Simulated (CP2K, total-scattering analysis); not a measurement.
# BeF2: S(Q) and G(r) from molecular dynamics

The model: ab initio molecular dynamics with CP2K (PBE, Gaussian and plane waves, DZVP-MOLOPT-SR basis, GTH potentials, 400 Ry, CSVR thermostat, no spin, fixed volume). The average runs over 0.74 ps of 72 atoms, so shells between rare elements are rough. Mean temperature 1056 K, largest m.s.d. 0.65 Å², energy drift +19 meV an atom (last third less first); the first quarter of the run is discarded. Preparation: a classical melt of SiO2 with the elements renamed and the cell rescaled, then 0.3 ps at 1630 K (mean temperature of the first stage 1498 K), too short to forget the start in full. So short a stretch relaxes bonds and nearest shells but still remembers its start. The density is set to 1.950 g/cm³. Composition: Be 33.3, F 66.7 atom %. Production: 123 frames 0.006 ps apart at 1100 K, fixed volume.

The totals are in Faber–Ziman form. Below 4 Å⁻¹ the partials are summed on the cell's own reciprocal vectors (from 0.64 Å⁻¹) and folded with a Gaussian of σ = 0.14 Å⁻¹; above it they are transforms of g(r) out to 6.7 Å, tapered over the last 40 %. The fold lowers sharp peaks, and with so few vectors their positions are good to about 0.1 Å⁻¹. X-rays take neutral-atom form factors, neutrons coherent lengths (Be 7.79, F 5.654 fm). G(r) = 4πrρ₀[g(r) − 1] carries the resolution of a Lorch-windowed transform up to 20 Å⁻¹. The patterns are simulated, not measured. The potential energy rises by 19 meV an atom from the first to the last third of the average, so the sample is still heating or disordering and this is no equilibrium average. The cell is small: beyond half the box only the part of each shell inside it is counted, and low-Q values rest on few vectors.

Q: What peaks of S(Q) and neighbour shells come out?

Density 1.950 g/cm³, ρ₀ = 0.0749 Å⁻³. Mean square displacements over the run: Be 0.40, F 0.65 Å²; the sample is a melt by its history, in a run too short to show flow.

Maxima of S(Q), Q in Å⁻¹ (height): X-ray: 2.94 (1.68), 5.34 (1.44), 8.14 (1.13), 12.96 (1.05); neutron: 1.63 (1.46), 5.12 (1.45), 8.53 (1.13), 12.89 (1.07). Weak or low-Q maxima rest on few vectors and may or may not be a real pre-peak: X-ray 1.61 (0.88).

X-ray, Q (Å⁻¹) and value: 0.80 0.17, 1.05 0.30, 1.30 0.49, 1.55 0.83, 1.80 0.62, 2.05 0.44, 2.30 0.42, 2.55 0.79, 2.80 1.46, 3.05 1.52, 3.30 1.08, 3.55 0.89, 3.80 0.74, 4.05 0.72, 4.30 0.79, 4.55 0.90, 4.80 1.08, 5.05 1.30, 5.30 1.44, 5.55 1.37, 5.80 1.15, 6.05 0.93, 6.30 0.79, 6.55 0.75, 6.80 0.76, 7.05 0.80, 7.30 0.88, 7.55 0.98, 7.80 1.08, 8.05 1.13, 8.30 1.12, 8.55 1.08, 8.80 1.05, 9.05 1.03, 9.30 1.02, 9.55 1.01, 9.80 1.01, 10.05 1.00, 10.30 1.00, 10.55 0.98, 10.80 0.96, 11.05 0.94, 11.30 0.94, 11.55 0.95, 11.80 0.97, 12.05 1.00, 12.30 1.03, 12.55 1.04, 12.80 1.05, 13.05 1.05, 13.30 1.04, 13.55 1.02, 13.80 1.00

neutron, Q (Å⁻¹) and value: 0.80 0.31, 1.05 0.51, 1.30 0.84, 1.55 1.37, 1.80 1.21, 2.05 0.91, 2.30 0.69, 2.55 0.59, 2.80 0.65, 3.05 0.71, 3.30 0.75, 3.55 0.76, 3.80 0.74, 4.05 0.86, 4.30 1.02, 4.55 1.20, 4.80 1.36, 5.05 1.44, 5.30 1.41, 5.55 1.25, 5.80 1.03, 6.05 0.86, 6.30 0.79, 6.55 0.79, 6.80 0.80, 7.05 0.80, 7.30 0.83, 7.55 0.91, 7.80 1.00, 8.05 1.08, 8.30 1.12, 8.55 1.13, 8.80 1.12, 9.05 1.11, 9.30 1.08, 9.55 1.04, 9.80 1.00, 10.05 0.97, 10.30 0.95, 10.55 0.93, 10.80 0.93, 11.05 0.92, 11.30 0.93, 11.55 0.94, 11.80 0.97, 12.05 1.01, 12.30 1.04, 12.55 1.06, 12.80 1.07, 13.05 1.07, 13.30 1.06, 13.55 1.03, 13.80 1.01

Maxima of G(r), r in Å (Å⁻²): X-ray: 1.58 (1.40), 2.58 (2.71), 4.86 (1.23); neutron: 1.58 (3.66), 2.62 (0.35), 4.03 (0.60), 4.86 (0.58).

| pair | first peak (Å) | g there | first minimum (Å) | g there | neighbours | X-ray weight (f = Z) | neutron weight |
| --- | --- | --- | --- | --- | --- | --- | --- |
| Be–F | 1.56 | 10.4 | 2.26 | 0.01 | 4.0 F per Be, 2.0 Be per F | 0.30 | 0.48 |
| F–F | 2.58 | 3.3 | 3.18 | 0.57 | 7.0 | 0.67 | 0.35 |
| Be–Be | 2.96 | 3.5 | 3.54 | 0.11 | 4.0 | 0.03 | 0.17 |

Bonded neighbours (only these pairs count: cutoffs Be–F 2.26 Å): Be: 4 100 %; F: 2 100 %. F–Be–F peak at 110° and Be–F–Be peak at 134°. These counts come from 15 frames.

Unlike atoms are nearest: the pair functions peak at 1.56 Å (Be–F) and 2.58 Å (F–F). The ratio of these peaks, 1.65 (±0.04), compares with 1.73 for a triangle, 1.63 for a tetrahedron and 1.41 for an octahedron, and Be has 4.0 anions. The weights that differ most between the probes (X-ray, neutron): F–F 0.67 and 0.35, Be–F 0.30 and 0.48 and Be–Be 0.03 and 0.17.

The first neutron maximum, at 1.63 Å⁻¹, has Q r₁ = 2.6 with the shortest distance r₁, far below the 7.7 of dense packing: it marks order on a period of 2π/Q = 3.9 Å, beyond the first neighbours.

Measured cost of this study's runs, whether or not they are used above (CP2K, dynamics, PBE, BeF2, 72 atoms, basis DZVP): 2 runs, 16 to 40 min each, on 8 MPI ranks of Arm Neoverse V2, shared host.
